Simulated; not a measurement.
**Band gap of TeWSe (2H monolayer (Janus)) from density functionals to GW**

Which level of theory is worth its cost for the gap of TeWSe (2H monolayer (Janus))?

Program: an electronic-structure code. Level of theory: density functionals, hybrids and G0W0, plane waves, PAW. Results are calculated unless marked as measured.

## Step 1: Starting point

The cell holds 3 atoms: 1 W, 1 Se and 1 Te. Cell: a = 3.381 Å, b = 3.381 Å, c = 30.200 Å, α = 90.0°, β = 90.0°, γ = 120.0°. Vacuum lies along c.

The structure was relaxed with PBEsol. The runs that relaxed it are not among those shown. Spin-orbit coupling is left out unless a step names it. The Coulomb interaction is cut off across the vacuum.

## Step 2: PBEsol on the 6×6×1 mesh

The cheap functional maps the bands first; the places of the edges decide which points the dearer methods must see.

This step: DFT, PBEsol, plane waves, PAW; PAW set soft_1.

The input, input.yaml:

```yaml
crystal:
  lattice:
    - [3.3814410947, 0.0, 0.0]
    - [-1.6907205473, 2.9284138894, 0.0]
    - [0.0, 0.0, 30.2]
  atoms:
    - { symbol: W, position: [0.3333333333, 0.6666666667, 0.5041438532] }
    - { symbol: Se, position: [0.6666666667, 0.3333333333, 0.5577226774] }
    - { symbol: Te, position: [0.6666666667, 0.3333333333, 0.4422773226] }
  periodic: [true, true, false]
kpoints:
  mp_grid: { grid: [6, 6, 1] }
  band_path:
    path:
      - [0, 0, 0]
      - [0.5, 0, 0]
      - [0.3333333333333, 0.3333333333333, 0]
      - [0, 0, 0]
    npoints: 10
hamiltonian:
  xc: pbesol
  pseudopotentials: { kind: paw, paw: { folder: soft_1 }, xc_functional: pbe }
scf:
  occupations: { method: fermi_dirac, width: 0.02 }
  n_extra_bands: 5
output:
  eigenvalues: true
  write_density: true
  write_potential: true
  elf: true
  volumetric_format: npy
```

The run is started by

```
$ dft run input.yaml --threads 4 --pin off --max-ram 17510MiB --backend cpu --events-out ev --progress --plain --runs-dir out
```

Numbers of over 12 decimals in the logs are rounded to 6 here.

The program printed:

```text
scf.n_extra_bands = 5 over 23 filled bands (N_el = 46.0): the run solves 28 bands
Engine: dft, aarch64-unknown-linux-gnu
Pseudopotentials: kind: paw
Pseudopotential: W, paw, valence charge 14, recommended cutoff 420 eV (normal), soft_1/W.paw
Pseudopotential: Se, paw, valence charge 16, recommended cutoff 420 eV (normal), soft_1/Se.paw
Pseudopotential: Te, paw, valence charge 16, recommended cutoff 420 eV (normal), soft_1/Te.paw
Functional definition: PBEsol
  exchange = pbesol_x
  correlation = pbesol_c
Crystal: 3 atoms, lattice volume = 299.048 Å³
Basis set: ecut = 420 eV, 5885 PW (Γ)
Bands: 28, of which v1, the nominal top of the filled ones, is band 23 counted from 1 (22 counted from 0)
Symmetry: 6 space group operations
Space group: P3m1 (ITA 156), of the structure as read, at distance tolerance 6.7e-5 Å
k-points: 7 of 36 (time reversal used)
Non-local potential: W, projectors of the file, l = 0: 3, l = 1: 2, l = 2: 2, l = 3: 1
Non-local potential: Se, projectors of the file, l = 0: 2, l = 1: 2, l = 2: 3, l = 3: 1
Non-local potential: Te, projectors of the file, l = 0: 2, l = 1: 2, l = 2: 2, l = 3: 1
PAW form: soft (Blöchl's): semilocal exchange-correlation on the pseudo side does not see the compensation charge
PAW frozen core: W, regenerated for the run's functional, and the local potential with it (the file was generated under x = pbe(κ = 0.804, μ = 0.219515), c = pbe(β = 0.066725))
PAW frozen core: Se, regenerated for the run's functional, and the local potential with it (the file was generated under x = pbe(κ = 0.804, μ = 0.219515), c = pbe(β = 0.066725))
PAW frozen core: Te, regenerated for the run's functional, and the local potential with it (the file was generated under x = pbe(κ = 0.804, μ = 0.219515), c = pbe(β = 0.066725))
PAW one-centre angular grid: W, 590 points (default); XC on 64 Gauss nodes
PAW one-centre angular grid: Se, 590 points (default); XC on 64 Gauss nodes
PAW one-centre angular grid: Te, 590 points (default); XC on 64 Gauss nodes
Initial density: superposition of atomic densities (neutral atoms: chi_scale 0, normalization atom)
Initial wavefunctions: pseudopotential atomic-orbital guess
Functional: x = pbesol(κ = 0.804, μ = 0.123457), c = pbesol(β = 0.046)
SCF iter   1: F=—  HF=-22584.721920 eV  |F-HF|=—  |Δ(HF+E_count)|=         —  Δρ=1.50e-2  dr2=2.52e0  ethr=3.10e-3  ⟨swp⟩=17.3  Hψ=1564  notcnv=0
preconditioner: auto → Resta (q_TF=auto, 1.997 Å⁻¹)  ε∞=2.2  [insulator: Δε(μ)=1.303 eV  Ē_g=8.445 eV  σ=0.020 eV  W_gap=1.00  n_scr=18 (ndim 8)  ℏωp=9.1 eV  f_vac=0.748  D(μ)=0.00/eV (n_scr^D=0)  ε∞_Penn≈2.2  vacuum switching on, ρ_ref=5.2e-3 e/Å³]
SCF iter   2: F=—  HF=-22584.678061 eV  |F-HF|=—  |Δ(HF+E_count)|=   4.39e-2  Δρ=1.37e-2  dr2=4.18e0  ethr=3.10e-3  ⟨swp⟩=4.9  Hψ=409  notcnv=0  defer=7
SCF iter   3: F=—  HF=-22584.333384 eV  |F-HF|=—  |Δ(HF+E_count)|=   3.45e-1  Δρ=6.81e-3  dr2=4.92e-1  ethr=3.10e-3  ⟨swp⟩=4.3  Hψ=400  notcnv=0  defer=7
SCF iter   4: F=—  HF=-22584.287385 eV  |F-HF|=—  |Δ(HF+E_count)|=   4.60e-2  Δρ=3.44e-3  dr2=1.09e-1  ethr=1.07e-3  ⟨swp⟩=3.6  Hψ=342  notcnv=0  defer=7
SCF iter   5: F=—  HF=-22584.274405 eV  |F-HF|=—  |Δ(HF+E_count)|=   1.30e-2  Δρ=1.40e-3  dr2=4.76e-3  ethr=2.37e-4  ⟨swp⟩=3.1  Hψ=337  notcnv=0  defer=7
SCF iter   6: F=—  HF=-22584.274514 eV  |F-HF|=—  |Δ(HF+E_count)|=   1.09e-4  Δρ=4.37e-4  dr2=1.00e-3  ethr=1.03e-5  ⟨swp⟩=3.6  Hψ=471  notcnv=0  defer=7
SCF iter   7: F=—  HF=-22584.274510 eV  |F-HF|=—  |Δ(HF+E_count)|=   3.99e-6  Δρ=1.40e-4  dr2=5.27e-5  ethr=2.17e-6  ⟨swp⟩=2.9  Hψ=305  notcnv=0  defer=7
SCF iter   8: F=—  HF=-22584.274530 eV  |F-HF|=—  |Δ(HF+E_count)|=   2.01e-5  Δρ=3.82e-5  dr2=4.97e-6  ethr=1.15e-7  ⟨swp⟩=3.4  Hψ=330  notcnv=0  defer=7
SCF iter   9: F=—  HF=-22584.274535 eV  |F-HF|=—  |Δ(HF+E_count)|=   5.27e-6  Δρ=8.37e-6  dr2=4.46e-7  ethr=1.08e-8  ⟨swp⟩=3.7  Hψ=426  notcnv=0  defer=7
SCF iter  10: F=-22584.274535 eV  HF=-22584.274535 eV  |F-HF|=2.70e-8  |Δ(HF+E_count)|=   1.74e-7  Δρ=3.05e-6  dr2=3.35e-8  ethr=2.17e-10  ⟨swp⟩=17.1  Hψ=915  notcnv=0
SCF 1 converged in 10 iterations: F = -22584.274535 eV  dr2 = 3.35e-8
[...]
NSCF: frozen V_eff on 31 k-points
WARN: The output density's exchange-correlation potential varies sharply where the density is thin. Do not read a vacuum level from v_tot or v_xc, or from such a field of the output density. On a cell that repeats whose density bears no net charge and no dipole along the vacuum's axis use v_es (v_loc + v_h of the components); under efield.dipole_correction with no amplitude use v_es + v_field, which holds any externa [...]
SCF converged after 10 iterations
Free energy (F): -22584.274535 eV
Harris-Foulkes:  -22584.274535 eV  (|F-HF|=2.70e-8)
Internal energy: -22584.274535 eV  (E = F + TS)
E sigma→0 (E₀):  -22584.274535 eV
Fermi energy:    -4.252568 eV
--- Per-component energies (eV) ---
  E_band       = -1533.241468
  E_kinetic    = 707.612891
  E_local      = -116435.121532  (includes V_loc(G=0)·N_el)
  E_nonlocal   = -305.801779
  E_hartree    = 57837.931300
  E_xc         = -472.538094
  E_vxc        = -424.134284  (∫ρ·V_xc dr)
  E_paw        = -15132.236845  (= ΣΔE_a)
  E_vpaw       = -751.635479  (= ΣTr[D̂ρ^β])
  E_aug_tail   = -0.000125  (compensation charges beyond the density's cutoff)
  E_ewald      = 51214.274528
  E_core_change = 1.605121  (= ΣΔE_core)
  E_smearing   = -0.000000  (= −TS)
  E_closure    = -0.000000  (closes the sum)
  Σ components = -22584.274535   (vs F -22584.274535, Δ=0.00e0)
--- Band table (eV; the first three rows and the last of 7) ---
  k-point 0: bands = [... 19 lower, -7.1727, -5.7776, -5.7776, -5.2554, -1.9872 (-1.9872°), -1.9872 (-1.9872°), -1.1517, -1.1517, ... 1 higher]
  k-point 1: bands = [... 19 lower, -7.0195, -6.2426, -6.1143, -5.4014, -2.8090, -2.3693, -2.1147, -1.1818, ... 1 higher]
  k-point 2: bands = [... 19 lower, -7.4383, -6.8680, -6.0840, -5.7570, -3.1600, -2.7177, -1.7598, -0.7446, ... 1 higher]
  k-point 6: bands = [... 19 lower, -8.4134, -8.2951, -7.0500, -4.9940, -3.4973, -2.5599, -1.6140, -0.2086, ... 1 higher]
  ° read free of the cell's end (the report's vacuum.weakly_bound_levels)
```

Wall time 5.3 s (4 threads of Arm Neoverse V1, shared host); peak memory 0.59 GiB.

In the SCF lines HF is the Harris–Foulkes energy and dr2 the Hartree energy of the density residual, in eV; the loop may stop once dr2 is under the threshold and the program's other checks hold. Hψ counts applications of the Hamiltonian.

Numbers from this step:

| Item | Value |
| --- | --- |
| filled bands | 23 |
| gap | 1.496 eV |
| valence top at | K |
| conduction bottom at | k = (0.200, 0.200, 0.000) |
| least direct gap | 1.497 eV |
| cell height | 30.20 Å |
| thickness between outer atoms | 3.486 Å |
| ionisation potential (top face) | 5.329 eV |
| electron affinity (top face) | 3.832 eV |

The gap is indirect, with the least direct gap 0.000 eV higher.

## Step 3: PBEsol+SOC on the 9×9×1 mesh

Spin-orbit coupling can split or shift the edges; a non-collinear run measures by how much.

This step: DFT, PBEsol with spin-orbit coupling, plane waves, PAW; PAW set soft_1.

Edit input.yaml of step 2 so:

```diff
@@ -11,3 +11,3 @@
 kpoints:
-  mp_grid: { grid: [6, 6, 1] }
+  mp_grid: { grid: [9, 9, 1] }
   band_path:
@@ -21,11 +21,10 @@
   xc: pbesol
-  pseudopotentials: { kind: paw, paw: { folder: soft_1 }, xc_functional: pbe }
+  pseudopotentials: { kind: paw_fr, paw: { folder: soft_1 }, xc_functional: pbe }
 scf:
-  occupations: { method: fermi_dirac, width: 0.02 }
-  n_extra_bands: 5
+  occupations: { method: fixed }
+  n_extra_bands: 10
+magnetization:
+  noncollinear: true
+  spin_orbit: true
 output:
   eigenvalues: true
-  write_density: true
-  write_potential: true
-  elf: true
-  volumetric_format: npy
```

The program printed:

```text
[...]
non-collinear run that drives no moment, with spin-orbit: no starting moment large enough to seed its density (crystal.atoms[].spin), no starting occupations that ask for one, no magnetisation constraint and no magnetic field, so the semilocal B_xc is pinned to zero
Crystal: 3 atoms, lattice volume = 299.048 Å³
Basis set: ecut = 420 eV, 5885 PW (Γ)
Bands: 56, of which v1, the nominal top of the filled ones, is band 46 counted from 1 (45 counted from 0)
Symmetry: 6 space group operations + 6 with time reversal
[...]
k-points: 12 of 81 (time reversal used)
Projection manifold: j_resolved (fully-relativistic pseudo-atomic orbitals)
[...]
Absolute magnetization: 0.0000 μB (∫|m|)
  site 0: m = (+0.0000, +0.0000, +0.0000) μB, |m| = 0.0000 μB  (R = 1.05 Å)
  site 1: m = (+0.0000, +0.0000, +0.0000) μB, |m| = 0.0000 μB  (R = 1.05 Å)
  site 2: m = (+0.0000, +0.0000, +0.0000) μB, |m| = 0.0000 μB  (R = 1.11 Å)
Free energy (F): -22611.212881 eV
[...]
Internal energy: -22611.212881 eV  (E = F + TS)
E sigma→0 (E₀):  -22611.212881 eV
Fermi energy:    -4.749293 eV
[...]
--- Band table (eV; the first three rows and the last of 12) ---
  k-point 0: bands = [... 42 lower, -5.5980, -5.5980, -5.1480, -5.1480, -2.1106 (-2.1105°), -2.1106 (-2.1105°), -1.8644 (-1.8644°), -1.8644 (-1.8644°), ... 6 higher]
  k-point 1: bands = [... 42 lower, -5.8144, -5.8054, -5.2726, -5.1390, -2.4857, -2.3570, -2.1627, -2.0958 (-2.0958°), ... 6 higher]
  k-point 2: bands = [... 42 lower, -6.0979, -5.9851, -5.6275, -5.5509, -3.1938, -3.0679, -2.4673, -2.3823, ... 6 higher]
  k-point 11: bands = [... 42 lower, -7.1025, -7.0268, -5.1927, -4.7493, -3.5380, -3.4897, -2.5226, -2.5122, ... 6 higher]
  ° read free of the cell's end (the report's vacuum.weakly_bound_levels)
[key lines of the parts left out:]
SCF converged after 10 iterations
Magnetization: |M| = 0.0000 μB,  M = (+0.0000, +0.0000, +0.0000) μB
```

The job ended after 43 s (4 threads; peak memory 1.6 GiB; 2.7 min of CPU time).

This step gave:

| Item | Value |
| --- | --- |
| filled bands | 46 |
| gap | 1.163 eV |
| valence top at | K |
| conduction bottom at | k = (0.200, 0.200, 0.000) |
| least direct gap | 1.211 eV |
| cell height | 30.20 Å |
| thickness between outer atoms | 3.486 Å |
| ionisation potential (top face) | 5.089 eV |
| electron affinity (top face) | 3.926 eV |

The gap stands −0.33 eV against PBEsol.

## Step 4: r2SCAN on the 9×9×1 mesh

The meta-GGA depends on the orbitals through the kinetic-energy density, which usually opens the gap somewhat.

This step: DFT, r2SCAN, plane waves, PAW; PAW set soft_1.

input.yaml, the sections that differ from step 3:

```yaml
kpoints:
  mp_grid: { grid: [9, 9, 1] }
  band_path:
    path:
      - [0.0, 0.0, 0.0]
      - [0.5, 0.0, 0.0]
      - [0.3333333333, 0.3333333333, 0.0]
      - [0.2, 0.2, 0.0]
    npoints: 1
hamiltonian:
  xc: r2scan
  pseudopotentials: { kind: paw, paw: { folder: soft_1 } }
scf:
  occupations: { method: fixed }
  n_extra_bands: 5
# crystal, output: as in step 3
# magnetization: removed
```

The program printed:

```text
[...]
Crystal: 3 atoms, lattice volume = 299.048 Å³
Basis set: ecut = 500 eV, 7611 PW (Γ), exchange–correlation on 100×100×900 points (64 copies of the dense FFT grid, shifted against one another)
Bands: 28, of which v1, the nominal top of the filled ones, is band 23 counted from 1 (22 counted from 0)
Symmetry: 6 space group operations
[...]
k-points: 12 of 81 (time reversal used)
[...]
k-point 1: bands = [... 19 lower, -7.3171, -6.2066, -6.1654, -5.3831, -2.3490, -1.9529 (-1.9529°), -1.9329 (-1.9329°), -1.2009, ... 1 higher]
  k-point 2: bands = [... 19 lower, -7.3325, -6.7292, -6.2948, -5.7726, -3.0817, -2.3513, -2.1549, -0.9426, ... 1 higher]
  k-point 11: bands = [... 19 lower, -8.7209, -8.5822, -7.3279, -5.0866, -3.4729, -2.4865, -1.5397, 0.1062, ... 1 higher]
  ° read free of the cell's end (the report's vacuum.weakly_bound_levels)
[key lines of the parts left out:]
SCF converged after 10 iterations
Free energy (F): -22872.168855 eV
Fermi energy:    -5.086630 eV
```

The job ended after 9.9 s (4 threads; peak memory 1.1 GiB; 37 s of CPU time).

Numbers from this step:

| Property | Result |
| --- | --- |
| gap | 1.614 eV |
| valence top at | K |
| conduction bottom at | K |
| least direct gap | 1.614 eV |
| ionisation potential (top face) | 5.472 eV |
| electron affinity (top face) | 3.858 eV |

The gap stands +0.12 eV against PBEsol, and the conduction bottom moves to (0.333, 0.333, 0.000).

## Step 5: HSE06 on the 6×6×1 mesh

The screened hybrid is the usual rung above semilocal functionals: a quarter of exact exchange, cut off beyond a few ångström.

This step: DFT, HSE06, plane waves, PAW; PAW set soft_1.

Edit input.yaml of step 4 so:

```diff
@@ -11,3 +11,3 @@
 kpoints:
-  mp_grid: { grid: [9, 9, 1] }
+  mp_grid: { grid: [6, 6, 1] }
   band_path:
@@ -20,3 +20,3 @@
 hamiltonian:
-  xc: r2scan
+  xc: hse06
   pseudopotentials: { kind: paw, paw: { folder: soft_1 } }
@@ -25,3 +25,8 @@
   n_extra_bands: 5
+  convergence: { dr2_threshold: 1.0e-10 }
 output:
   eigenvalues: true
+  write_density: true
+  write_potential: true
+  elf: true
+  volumetric_format: npy
```

The program printed:

```text
[...]
davidson cushion auto → on  (no smearing: the cushion is to keep the highest requested band from converging to the state above it; pin scf.eigensolver.cushion to override)
Crystal: 3 atoms, lattice volume = 299.048 Å³
Basis set: ecut = 420 eV, 5885 PW (Γ)
Bands: 28, of which v1, the nominal top of the filled ones, is band 23 counted from 1 (22 counted from 0)
Symmetry: 6 space group operations
[...]
k-points: 7 of 36 (time reversal used)
[...]
k-point 0: bands = [... 19 lower, -7.8190, -6.1988, -6.1988, -5.5903, -1.6493, -1.6493, -0.9099, -0.7819, ... 1 higher]
  k-point 1: bands = [... 19 lower, -7.6337, -6.7442, -6.5882, -5.7829, -2.5423, -2.0186, -1.8144, -0.7760, ... 1 higher]
  k-point 2: bands = [... 19 lower, -8.0848, -7.4613, -6.5415, -6.2254, -2.9127, -2.4485, -1.3601, -0.2672, ... 1 higher]
  k-point 6: bands = [... 19 lower, -9.1923, -9.0314, -7.6902, -5.2642, -3.2999, -2.2555, -1.2037, 0.2886, ... 1 higher]
  the weakly bound empty levels are not read free of the cell's end (exact_exchange)
[key lines of the parts left out:]
Free energy (F): -22842.731391 eV
Fermi energy:    -5.264229 eV
```

Wall time 80 s (4 threads); peak memory 4.4 GiB.

Numbers from this step:

- gap: 1.959 eV
- valence top at: K
- conduction bottom at: k = (0.200, 0.200, 0.000)
- least direct gap: 1.964 eV
- ionisation potential (top face): 5.647 eV
- electron affinity (top face): 3.688 eV

The gap stands +0.46 eV against PBEsol.

## Step 6: PBE0 on the 6×6×1 mesh

PBE0 keeps its quarter of exact exchange at all distances, which suits crystals with ε∞ near 4 best.

This step: DFT, PBE0, plane waves, PAW; PAW set soft_1.

Edit input.yaml of step 5 so:

```diff
@@ -20,3 +20,3 @@
 hamiltonian:
-  xc: hse06
+  xc: pbe0
   pseudopotentials: { kind: paw, paw: { folder: soft_1 } }
@@ -25,8 +25,3 @@
   n_extra_bands: 5
-  convergence: { dr2_threshold: 1.0e-10 }
 output:
   eigenvalues: true
-  write_density: true
-  write_potential: true
-  elf: true
-  volumetric_format: npy
```

The program printed:

```text
[...]
Crystal: 3 atoms, lattice volume = 299.048 Å³
Basis set: ecut = 420 eV, 5885 PW (Γ)
Bands: 28, of which v1, the nominal top of the filled ones, is band 23 counted from 1 (22 counted from 0)
Symmetry: 6 space group operations
[...]
k-points: 7 of 36 (time reversal used)
[...]
k-point 0: bands = [... 19 lower, -8.2036, -6.5450, -6.5450, -5.9450, -1.2927, -1.2927, -0.6708, -0.4065, ... 1 higher]
  k-point 1: bands = [... 19 lower, -8.0098, -7.0988, -6.9480, -6.1367, -2.1937, -1.6694, -1.4540, -0.4025, ... 1 higher]
  k-point 2: bands = [... 19 lower, -8.4619, -7.8347, -6.9140, -6.5773, -2.5567, -2.0975, -0.9955, 0.1144, ... 1 higher]
  k-point 6: bands = [... 19 lower, -9.5849, -9.4208, -8.0644, -5.5943, -2.9759, -1.9022, -0.8201, 0.6575, ... 1 higher]
  the weakly bound empty levels are not read free of the cell's end (exact_exchange)
[key lines of the parts left out:]
Free energy (F): -22839.342129 eV
Fermi energy:    -5.594296 eV
```

Wall time 78 s (4 threads); peak memory 4.4 GiB.

Numbers from this step:

| Property | Result |
| --- | --- |
| gap | 2.618 eV |
| valence top at | K |
| conduction bottom at | K |
| least direct gap | 2.618 eV |
| ionisation potential (top face) | 5.981 eV |
| electron affinity (top face) | 3.362 eV |

The gap stands +1.12 eV against PBEsol, and the conduction bottom moves to (0.333, 0.333, 0.000).

(Part 1 of 2 ends here.)

[Paths, hosts, dates, memory and timing lines, banners, echoed tables and standing remarks are left out of the program output.]

[Logs are printed without paths, hosts, clocks, repeated set-up lines and the standing remarks that a program may print on its own settings, such as how far it seeks lower states.]

[Runs of the session that timed out or met a known fault of the program may be left out.]

[Cells called generated may have been cut or substituted from an entry of the Crystallography Open Database or the Materials Project.]

[Hosts, paths, dates, database ids (printed as entryN), source tags and the programs' standing remarks are cut or masked in the printed files.]
